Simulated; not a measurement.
# CO on Ca(110): change of the work function, part 2 of 6

How does CO on the shortbridge site change the work function of Ca(110) as the layer fills?

Plane-wave DFT, PBE, built-in PAW (the session's first sound run).

So far, work function, upper face (eV): step 2 (the clean slab) 2.83.

## (3) The covered slab, k-mesh 2×3×1, coverage 0.111 ML

System of this step: CO/Ca(110). The cell holds 47 atoms: 45 Ca, 1 C and 1 O. Cell: a = 16.740 Å, b = 11.837 Å, c = 28.401 Å, α = 90.0°, β = 90.0°, γ = 90.0°. Vacuum lies along c.

The clean slab as it ended is repeated in the plane and the adsorbate is set on one face; the cell's size fixes the coverage, and the k-mesh shrinks with it to keep the sampling density about even. Adsorbate and upper layers relax, since the dipole depends on the height.

File input.yaml:

```yaml
crystal:
  lattice:
    - [16.74, 0.0, 0.0]
    - [0.0, 11.836967517, 0.0]
    - [0.0, 0.0, 28.4007016679]
  atoms:
    - { symbol: Ca, position: [0.0, 0.0, 0.3168935791] }
    - { symbol: Ca, position: [0.1666666667, 0.1666666667, 0.3863576346] }
    - { symbol: Ca, position: [0.0, 0.0, 0.4529487225] }
    - { symbol: Ca, position: [0.1666666667, 0.1666666667, 0.5210875217] }
    - { symbol: Ca, position: [0.0, 0.0, 0.5870555326] }
    - { symbol: Ca, position: [0.0, 0.3333333333, 0.3168935791] }
    - { symbol: Ca, position: [0.1666666667, 0.5, 0.3863576346] }
    - { symbol: Ca, position: [0.0, 0.3333333333, 0.4529487225] }
    - { symbol: Ca, position: [0.1666666667, 0.5, 0.5210875217] }
    - { symbol: Ca, position: [0.0, 0.3333333333, 0.5870555326] }
    - { symbol: Ca, position: [0.0, 0.6666666667, 0.3168935791] }
    - { symbol: Ca, position: [0.1666666667, 0.8333333333, 0.3863576346] }
    - { symbol: Ca, position: [0.0, 0.6666666667, 0.4529487225] }
    - { symbol: Ca, position: [0.1666666667, 0.8333333333, 0.5210875217] }
    - { symbol: Ca, position: [0.0, 0.6666666667, 0.5870555326] }
    - { symbol: Ca, position: [0.3333333333, 0.0, 0.3168935791] }
    - { symbol: Ca, position: [0.5, 0.1666666667, 0.3863576346] }
    - { symbol: Ca, position: [0.3333333333, 0.0, 0.4529487225] }
    - { symbol: Ca, position: [0.5, 0.1666666667, 0.5210875217] }
    - { symbol: Ca, position: [0.3333333333, 0.0, 0.5870555326] }
    - { symbol: Ca, position: [0.3333333333, 0.3333333333, 0.3168935791] }
    - { symbol: Ca, position: [0.5, 0.5, 0.3863576346] }
    - { symbol: Ca, position: [0.3333333333, 0.3333333333, 0.4529487225] }
    - { symbol: Ca, position: [0.5, 0.5, 0.5210875217] }
    - { symbol: Ca, position: [0.3333333333, 0.3333333333, 0.5870555326] }
    - { symbol: Ca, position: [0.3333333333, 0.6666666667, 0.3168935791] }
    - { symbol: Ca, position: [0.5, 0.8333333333, 0.3863576346] }
    - { symbol: Ca, position: [0.3333333333, 0.6666666667, 0.4529487225] }
    - { symbol: Ca, position: [0.5, 0.8333333333, 0.5210875217] }
    - { symbol: Ca, position: [0.3333333333, 0.6666666667, 0.5870555326] }
    - { symbol: Ca, position: [0.6666666667, 0.0, 0.3168935791] }
    - { symbol: Ca, position: [0.8333333333, 0.1666666667, 0.3863576346] }
    - { symbol: Ca, position: [0.6666666667, 0.0, 0.4529487225] }
    - { symbol: Ca, position: [0.8333333333, 0.1666666667, 0.5210875217] }
    - { symbol: Ca, position: [0.6666666667, 0.0, 0.5870555326] }
    - { symbol: Ca, position: [0.6666666667, 0.3333333333, 0.3168935791] }
    - { symbol: Ca, position: [0.8333333333, 0.5, 0.3863576346] }
    - { symbol: Ca, position: [0.6666666667, 0.3333333333, 0.4529487225] }
    - { symbol: Ca, position: [0.8333333333, 0.5, 0.5210875217] }
    - { symbol: Ca, position: [0.6666666667, 0.3333333333, 0.5870555326] }
    - { symbol: Ca, position: [0.6666666667, 0.6666666667, 0.3168935791] }
    - { symbol: Ca, position: [0.8333333333, 0.8333333333, 0.3863576346] }
    - { symbol: Ca, position: [0.6666666667, 0.6666666667, 0.4529487225] }
    - { symbol: Ca, position: [0.8333333333, 0.8333333333, 0.5210875217] }
    - { symbol: Ca, position: [0.6666666667, 0.6666666667, 0.5870555326] }
    - { symbol: C, position: [0.0, 0.1666666667, 0.6422623596] }
    - { symbol: O, position: [0.0, 0.1666666667, 0.6831064209] }
kpoints:
  mp_grid: { grid: [2, 3, 1] }
hamiltonian:
  xc: pbe
scf:
  occupations: { method: fermi_dirac, width: 0.1 }
  convergence: { dr2_threshold: 1.0e-08 }
efield:
  axis: 3
  dipole_correction: true
  ramp_position: 0.97
  ramp_width: 0.06
relax:
  f_tol: 0.02
  max_steps: 60
  constraints:
    - { sites: [0, 1, 5, 6, 10, 11, 15, 16, 20, 21, 25, 26, 30, 31, 35, 36, 40, 41] }
output:
  bader: true
  write_potential: true
  write_density: true
  volumetric_format: npy
```

Command:

```bash
$ dft run input.yaml --threads 4 --pin off --max-ram 12288MiB --backend cpu --events-out ev --progress --plain --runs-dir out
```

Numbers of over 12 decimals in the logs are rounded to 6 here.

The log of the run:

```text
[...]
Crystal: 47 atoms, lattice volume = 5627.623 Å³
Basis set: ecut = 420 eV, 110023 PW (Γ), exchange–correlation on 240×160×384 points (8 copies of the dense FFT grid, shifted against one another)
Bands: 277, of which v1, the nominal top of the filled ones, is band 230 counted from 1 (229 counted from 0)
Symmetry: 4 space group operations
[...]
k-points: 4 of 6
[...]
SCF iter   1: F=—  HF=-82563.703147 eV  |F-HF|=—  |Δ(HF+E_count)|=         —  Δρ=2.09e-3  dr2=2.52e0  ethr=1.77e-3  p=-0.431 e·Å  D=-1.39e-2 V/Å  ΔV_dip=0.39 eV  dr2_dipole=4.66e-1  V_vac-E_F(+/−)=2.94/2.55 eV  ⟨swp⟩=20.5  Hψ=8650  notcnv=0
[...]
SCF iter  11: F=-82563.557921 eV  HF=-82563.557921 eV  |F-HF|=7.49e-8  |Δ(HF+E_count)|=   1.96e-7  Δρ=3.01e-7  dr2=8.36e-9  ethr=2.17e-12  p=-0.172 e·Å  D=-5.54e-3 V/Å  ΔV_dip=0.16 eV  dr2_dipole=1.77e-10  V_vac-E_F(+/−)=2.98/2.82 eV  ⟨swp⟩=16.0  Hψ=9370  notcnv=0
SCF 1 converged in 11 iterations: F = -82563.557921 eV  dr2 = 8.36e-9
[...]
relax step   1: F+E_penalty+E_count = -82563.55792111 eV  Δ(F+E_penalty+E_count) = +0.000e0 eV  max|allowed force component| = 1.923e0 eV/Å  Δτ_max = 0.0000 Å  (11 SCF iters, accepted)
[...]
SCF iter  11: F=-82563.649033 eV  HF=-82563.649033 eV  |F-HF|=1.40e-8  |Δ(HF+E_count)|=   1.45e-7  Δρ=1.32e-7  dr2=1.84e-9  ethr=2.17e-12  p=-0.211 e·Å  D=-6.78e-3 V/Å  ΔV_dip=0.19 eV  dr2_dipole=4.33e-12  V_vac-E_F(+/−)=3.01/2.82 eV  ⟨swp⟩=13.2  Hψ=9388  notcnv=0
SCF 2 converged in 11 iterations: F = -82563.649033 eV  dr2 = 1.84e-9
[...]
relax step   2: F+E_penalty+E_count = -82563.64903348 eV  Δ(F+E_penalty+E_count) = -9.111e-2 eV  max|allowed force component| = 1.186e-1 eV/Å  Δτ_max = 0.1933 Å  (11 SCF iters, accepted)
SCF iter   1: F=—  HF=-82563.695378 eV  |F-HF|=—  |Δ(HF+E_count)|=         —  Δρ=3.47e-3  dr2=2.66e-1  ethr=7.85e-4  p=-0.211 e·Å  D=-6.78e-3 V/Å  ΔV_dip=0.19 eV  dr2_dipole=5.26e-4  V_vac-E_F(+/−)=3.01/2.82 eV  ⟨swp⟩=4.0  Hψ=2955  notcnv=0
[...]
SCF iter  10: F=-82563.670335 eV  HF=-82563.670334 eV  |F-HF|=1.41e-7  |Δ(HF+E_count)|=   6.08e-8  Δρ=2.61e-7  dr2=5.90e-9  ethr=2.17e-12  p=-0.230 e·Å  D=-7.41e-3 V/Å  ΔV_dip=0.21 eV  dr2_dipole=7.60e-11  V_vac-E_F(+/−)=3.03/2.82 eV  ⟨swp⟩=11.5  Hψ=7554  notcnv=0
SCF 3 converged in 10 iterations: F = -82563.670335 eV  dr2 = 5.90e-9
[...]
relax step   3: F+E_penalty+E_count = -82563.67033452 eV  Δ(F+E_penalty+E_count) = -2.130e-2 eV  max|allowed force component| = 2.632e-1 eV/Å  Δτ_max = 0.1810 Å  (10 SCF iters, accepted)
[...]
relax step   4: F+E_penalty+E_count = -82563.67224685 eV  Δ(F+E_penalty+E_count) = -1.912e-3 eV  max|allowed force component| = 5.574e-2 eV/Å  Δτ_max = 0.0193 Å  (9 SCF iters, accepted)
[...]
relax step   5: F+E_penalty+E_count = -82563.67293830 eV  Δ(F+E_penalty+E_count) = -6.915e-4 eV  max|allowed force component| = 7.122e-2 eV/Å  Δτ_max = 0.0126 Å  (8 SCF iters, accepted)
SCF iter   1: F=—  HF=-82563.672770 eV  |F-HF|=—  |Δ(HF+E_count)|=         —  Δρ=8.76e-5  dr2=4.53e-4  ethr=2.29e-6  p=-0.224 e·Å  D=-7.21e-3 V/Å  ΔV_dip=0.20 eV  dr2_dipole=2.60e-5  V_vac-E_F(+/−)=3.02/2.82 eV  ⟨swp⟩=3.0  Hψ=2284  notcnv=0
[...]
SCF iter   7: F=-82563.673005 eV  HF=-82563.673005 eV  |F-HF|=5.61e-8  |Δ(HF+E_count)|=   1.08e-7  Δρ=1.83e-7  dr2=3.22e-9  ethr=2.17e-12  p=-0.225 e·Å  D=-7.23e-3 V/Å  ΔV_dip=0.21 eV  dr2_dipole=5.35e-11  V_vac-E_F(+/−)=3.02/2.82 eV  ⟨swp⟩=11.5  Hψ=7226  notcnv=0
SCF 6 converged in 7 iterations: F = -82563.673005 eV  dr2 = 3.22e-9
relax step   6: F+E_penalty+E_count = -82563.67300472 eV  Δ(F+E_penalty+E_count) = -6.642e-5 eV  max|allowed force component| = 1.321e-3 eV/Å  Δτ_max = 0.0044 Å  (7 SCF iters, accepted)
NSCF: frozen V_eff on 4 k-points
[...]
WARN: The output density's exchange-correlation potential varies sharply where the density is thin. Do not read a vacuum level from v_tot or v_xc, or from such a field of the output density. On a cell that repeats whose density bears no net charge and no dipole along the vacuum's axis use v_es (v_loc + v_h of the components); under efield.dipole_correction with no amplitude use v_es + v_field, which holds any externa [...]
SCF converged after 7 iterations
Free energy (F): -82563.673005 eV
[...]
Internal energy: -82561.511772 eV  (E = F + TS)
E sigma→0 (E₀):  -82562.592388 eV
Entropy (-TS):   -2.161233 eV (-45.984 meV/atom)
Fermi energy:    -0.137895 eV
Dipole field:    D = -0.007232 V/Å  (p = -0.224910 e·Å, saw-weighted, corrected)
Work function:   Φ+ = 3.0249 eV   Φ− = 2.8195 eV
[...]
--- Forces (eV/Å), atoms counted from 1 ---
  atom   1  Ca    -0.00000000    -0.00383986     0.10424135
  atom   2  Ca     0.00836349     0.00000000    -0.09244296
  atom   3  Ca    -0.00000000    -0.00015364     0.00052774
  atom   4  Ca     0.00008150     0.00000000     0.00025781
  atom   5  Ca     0.00000000    -0.00013707    -0.00034766
  atom   6  Ca    -0.00000000     0.00383986     0.10424135
  atom   7  Ca    -0.00600903    -0.01096310    -0.07106151
  atom   8  Ca    -0.00000000     0.00015364     0.00052774
  atom   9  Ca    -0.00036224     0.00032547    -0.00000857
  atom  10  Ca     0.00000000     0.00013707    -0.00034766
  atom  11  Ca     0.00000000     0.00000000     0.06750106
  atom  12  Ca    -0.00600903     0.01096310    -0.07106151
  atom  13  Ca     0.00000000     0.00000000     0.00024548
  atom  14  Ca    -0.00036224    -0.00032547    -0.00000857
  atom  15  Ca     0.00000000     0.00000000    -0.00077068
  atom  16  Ca     0.00535000     0.00000134     0.07406386
  atom  17  Ca     0.00000000     0.00000000    -0.10049969
  atom  18  Ca    -0.00011745    -0.00002105    -0.00005150
  atom  19  Ca     0.00000000     0.00000000     0.00017517
  atom  20  Ca     0.00077498     0.00025405    -0.00000211
  atom  21  Ca     0.00535000    -0.00000134     0.07406386
  atom  22  Ca    -0.00000000     0.00437910    -0.08643209
  atom  23  Ca    -0.00011745     0.00002105    -0.00005150
  atom  24  Ca     0.00000000     0.00009110    -0.00024156
  atom  25  Ca     0.00077498    -0.00025405    -0.00000211
  atom  26  Ca    -0.00296205     0.00000000     0.08515282
  atom  27  Ca    -0.00000000    -0.00437910    -0.08643209
  atom  28  Ca     0.00001065     0.00000000    -0.00017411
  atom  29  Ca     0.00000000    -0.00009110    -0.00024156
  atom  30  Ca     0.00053207     0.00000000     0.00017652
  atom  31  Ca    -0.00535000     0.00000134     0.07406386
  atom  32  Ca    -0.00836349     0.00000000    -0.09244296
  atom  33  Ca     0.00011745    -0.00002105    -0.00005150
  atom  34  Ca    -0.00008150     0.00000000     0.00025781
  atom  35  Ca    -0.00077498     0.00025405    -0.00000211
  atom  36  Ca    -0.00535000    -0.00000134     0.07406386
  atom  37  Ca     0.00600903    -0.01096310    -0.07106151
  atom  38  Ca     0.00011745     0.00002105    -0.00005150
  atom  39  Ca     0.00036224     0.00032547    -0.00000857
  atom  40  Ca    -0.00077498    -0.00025405    -0.00000211
  atom  41  Ca     0.00296205     0.00000000     0.08515282
  atom  42  Ca     0.00600903     0.01096310    -0.07106151
  atom  43  Ca    -0.00001065     0.00000000    -0.00017411
  atom  44  Ca     0.00036224    -0.00032547    -0.00000857
  atom  45  Ca    -0.00053207     0.00000000     0.00017652
  atom  46  C      0.00000000     0.00000000    -0.00116858
  atom  47  O      0.00000000     0.00000000     0.00132080
  max |Σ_I F_I| component: 2.00e-8 eV/Å
--- Band table (eV) ---
  k-point 0: bands = [... 226 lower, -0.2515, -0.2478, -0.1707, -0.1325, -0.1279, -0.0822, -0.0234, 0.0517, ... 43 higher]
  k-point 1: bands = [... 226 lower, -0.2688, -0.1766, -0.1634, -0.1328, -0.0746, -0.0545, -0.0392, 0.0006, ... 43 higher]
  k-point 2: bands = [... 226 lower, -0.1485, -0.1452, -0.1127, -0.0987, -0.0958, -0.0861, -0.0732, -0.0555, ... 43 higher]
  k-point 3: bands = [... 226 lower, -0.2843, -0.2259, -0.2116, -0.2110, -0.1530, -0.1294, -0.1290, -0.1096, ... 43 higher]
--- Relaxed structure (6 steps of the walk, 6 accepted, 0 SCFs on fresh bases) ---
  F+E_penalty+E_count = -82563.67300472 eV   max|allowed force component| = 1.321e-3 eV/Å
  atoms:
    - { symbol: Ca, position: [0.0, 1.6666660959142907e-11, 0.316894] }
    - { symbol: Ca, position: [0.1666666667, 0.166667, 0.386358] }
    - { symbol: Ca, position: [0.0, 0.00112833, 0.453821] }
    - { symbol: Ca, position: [0.169707, 0.166667, 0.520817] }
    - { symbol: Ca, position: [0.0, 0.012825, 0.589107] }
    - { symbol: Ca, position: [0.0, 0.333333, 0.316894] }
    - { symbol: Ca, position: [0.1666666667, 0.500000, 0.386358] }
    - { symbol: Ca, position: [0.0, 0.332205, 0.453821] }
    - { symbol: Ca, position: [0.166294, 0.499466, 0.521591] }
    - { symbol: Ca, position: [0.0, 0.320508, 0.589107] }
    - { symbol: Ca, position: [0.0, 0.666667, 0.316894] }
    - { symbol: Ca, position: [0.1666666667, 0.833333, 0.386358] }
    - { symbol: Ca, position: [0.0, 0.666667, 0.452664] }
    - { symbol: Ca, position: [0.166294, 0.833868, 0.521591] }
    - { symbol: Ca, position: [0.0, 0.666667, 0.587464] }
    - { symbol: Ca, position: [0.3333333333, 1.6666660959142907e-11, 0.316894] }
    - { symbol: Ca, position: [0.5, 0.166667, 0.386358] }
    - { symbol: Ca, position: [0.333835, -0.000485265, 0.452863] }
    - { symbol: Ca, position: [0.5, 0.166667, 0.521070] }
    - { symbol: Ca, position: [0.334706, -0.000199546, 0.587583] }
    - { symbol: Ca, position: [0.3333333333, 0.333333, 0.316894] }
    - { symbol: Ca, position: [0.5, 0.500000, 0.386358] }
    - { symbol: Ca, position: [0.333835, 0.333819, 0.452863] }
    - { symbol: Ca, position: [0.5, 0.500530, 0.521219] }
    - { symbol: Ca, position: [0.334706, 0.333533, 0.587583] }
    - { symbol: Ca, position: [0.3333333333, 0.666667, 0.316894] }
    - { symbol: Ca, position: [0.5, 0.833333, 0.386358] }
    - { symbol: Ca, position: [0.333026, 0.666667, 0.453064] }
    - { symbol: Ca, position: [0.5, 0.832804, 0.521219] }
    - { symbol: Ca, position: [0.333133, 0.666667, 0.587433] }
    - { symbol: Ca, position: [0.6666666667, 1.6666660959142907e-11, 0.316894] }
    - { symbol: Ca, position: [0.8333333333, 0.166667, 0.386358] }
    - { symbol: Ca, position: [0.666165, -0.000485265, 0.452863] }
    - { symbol: Ca, position: [0.830293, 0.166667, 0.520817] }
    - { symbol: Ca, position: [0.665294, -0.000199546, 0.587583] }
    - { symbol: Ca, position: [0.6666666667, 0.333333, 0.316894] }
    - { symbol: Ca, position: [0.8333333333, 0.500000, 0.386358] }
    - { symbol: Ca, position: [0.666165, 0.333819, 0.452863] }
    - { symbol: Ca, position: [0.833706, 0.499466, 0.521591] }
    - { symbol: Ca, position: [0.665294, 0.333533, 0.587583] }
    - { symbol: Ca, position: [0.6666666667, 0.666667, 0.316894] }
    - { symbol: Ca, position: [0.8333333333, 0.833333, 0.386358] }
    - { symbol: Ca, position: [0.666974, 0.666667, 0.453064] }
    - { symbol: Ca, position: [0.833706, 0.833868, 0.521591] }
    - { symbol: Ca, position: [0.666867, 0.666667, 0.587433] }
    - { symbol: C, position: [0.0, 0.166667, 0.654667] }
    - { symbol: O, position: [0.0, 0.166667, 0.696043] }
--- Bader charges: 47 sites ---
  site symbol  charge [e]  shift [e]
     0     Ca     -0.3364     0.0000
     1     Ca      0.1817     0.0000
     2     Ca      0.3063     0.0000
     3     Ca      0.2289     0.0000
     4     Ca      0.0500     0.0000
     5     Ca     -0.3364     0.0000
     6     Ca      0.2102     0.0000
     7     Ca      0.3063     0.0000
     8     Ca      0.2321     0.0000
     9     Ca      0.0501     0.0000
    10     Ca     -0.3727     0.0000
    11     Ca      0.2102     0.0000
    12     Ca      0.3471     0.0000
    13     Ca      0.2320     0.0000
    14     Ca     -0.5708     0.0000
    15     Ca     -0.3640     0.0000
    16     Ca      0.1505     0.0000
    17     Ca      0.3292     0.0000
    18     Ca      0.2907     0.0000
    19     Ca     -0.4163     0.0000
    20     Ca     -0.3640     0.0000
    21     Ca      0.1742     0.0000
    22     Ca      0.3292     0.0000
    23     Ca      0.2681     0.0000
    24     Ca     -0.4163     0.0000
    25     Ca     -0.3446     0.0000
    26     Ca      0.1742     0.0000
    27     Ca      0.3165     0.0000
    28     Ca      0.2681     0.0000
    29     Ca     -0.4078     0.0000
    30     Ca     -0.3640     0.0000
    31     Ca      0.1817     0.0000
    32     Ca      0.3292     0.0000
    33     Ca      0.2290     0.0000
    34     Ca     -0.4163     0.0000
    35     Ca     -0.3640     0.0000
    36     Ca      0.2102     0.0000
    37     Ca      0.3292     0.0000
    38     Ca      0.2320     0.0000
    39     Ca     -0.4163     0.0000
    40     Ca     -0.3446     0.0000
    41     Ca      0.2102     0.0000
    42     Ca      0.3165     0.0000
    43     Ca      0.2320     0.0000
    44     Ca     -0.4078     0.0000
    45      C      0.4203     0.0047
    46      O     -1.1039     0.0046
  estimated error of the sums over rays = 4.7e-4 e
```

Elapsed: 25 min, on 4 threads of Arm Neoverse V2, shared host; peak memory 9.1 GiB.

The steps of the relaxation:

| step | energy less that of the first step (eV) | largest force component (eV/Å) |
| --- | --- | --- |
| 1 | 0.0000 | 1.9230 |
| 2 | -0.0911 | 0.1186 |
| 3 | -0.1124 | 0.2632 |
| 4 | -0.1143 | 0.0557 |
| 5 | -0.1150 | 0.0712 |
| 6 | -0.1151 | 0.0013 |

Forces are held to the 4 operations that the run works with; a distortion that breaks them can't arise in this run.

The atoms that moved most (Å):

| atom | dx | dy | dz | length |
| --- | --- | --- | --- | --- |
| O47 | 0.000 | 0.000 | 0.367 | 0.367 |
| C46 | 0.000 | 0.000 | 0.352 | 0.352 |
| Ca10 | 0.000 | -0.152 | 0.058 | 0.163 |
| Ca5 | 0.000 | 0.152 | 0.058 | 0.163 |
| Ca4 | 0.051 | 0.000 | -0.008 | 0.051 |
| Ca34 | -0.051 | 0.000 | -0.008 | 0.051 |
| Ca8 | 0.000 | -0.013 | 0.025 | 0.028 |
| Ca3 | 0.000 | 0.013 | 0.025 | 0.028 |

This step gave:

| Property | Result |
| --- | --- |
| energy at zero smearing | -82562.5924 eV |
| work function, upper face | 3.025 eV |
| work function, lower face | 2.820 eV |
| dipole along the normal | -0.2249 e·Å |
| step between the vacuum levels | 0.2054 eV |

Running mean over 1.973 Å of the planar mean; the ramp of the sawtooth is left out. Electron's electrostatic potential energy less the Fermi level against z:

| z (Å) | electron's electrostatic potential energy less the Fermi level (eV) |
| --- | --- |
| 3.5 | 2.82 |
| 4.0 | 2.82 |
| 4.5 | 2.81 |
| 5.0 | 2.80 |
| 5.5 | 2.77 |
| 6.0 | 2.70 |
| 6.5 | 2.53 |
| 7.0 | 2.15 |
| 7.5 | 1.27 |
| 8.0 | -0.382 |
| 8.5 | -2.02 |
| 9.0 | -2.78 |
| 9.5 | -2.96 |
| 10.0 | -2.93 |
| 10.5 | -2.86 |
| 11.0 | -2.86 |
| 11.5 | -2.98 |
| 12.0 | -3.06 |
| 12.5 | -2.97 |
| 13.0 | -2.89 |
| 13.5 | -2.90 |
| 14.0 | -2.90 |
| 14.5 | -2.87 |
| 15.0 | -2.95 |
| 15.5 | -3.16 |
| 16.0 | -3.22 |
| 16.5 | -2.99 |
| 17.0 | -2.43 |
| 17.5 | -1.12 |
| 18.0 | 0.595 |
| 18.5 | 1.74 |
| 19.0 | 2.19 |
| 19.5 | 2.48 |
| 20.0 | 2.71 |
| 20.5 | 2.84 |
| 21.0 | 2.96 |
| 21.5 | 3.01 |
| 22.0 | 3.02 |
| 22.5 | 3.02 |
| 23.0 | 3.02 |
| 23.5 | 3.02 |
| 24.0 | 3.02 |
| 24.5 | 3.02 |
| 25.0 | 3.02 |

The relaxation took 6 steps and lowered the energy by 0.12 eV; the largest force on the free atoms ends at 0.0013 eV/Å.

The covered face has 3.02 eV, +0.19 eV against the clean one; the bare back face has moved by -0.00 eV, a measure of how thin the slab is.

[end of part 2 of 6]

[Logs are printed without paths, hosts, clocks, repeated set-up lines and the standing remarks that a program may print on its own settings, such as how far it seeks lower states.]

[Hosts, paths, dates, database ids (printed as entryN), source tags and the programs' standing remarks are cut or masked in the printed files.]

[Maps of the electrostatic potential energy from the program leave out the sawtooth potential of an applied field or a dipole correction, so their vacuum need not be flat; planar profiles and work functions include it.]
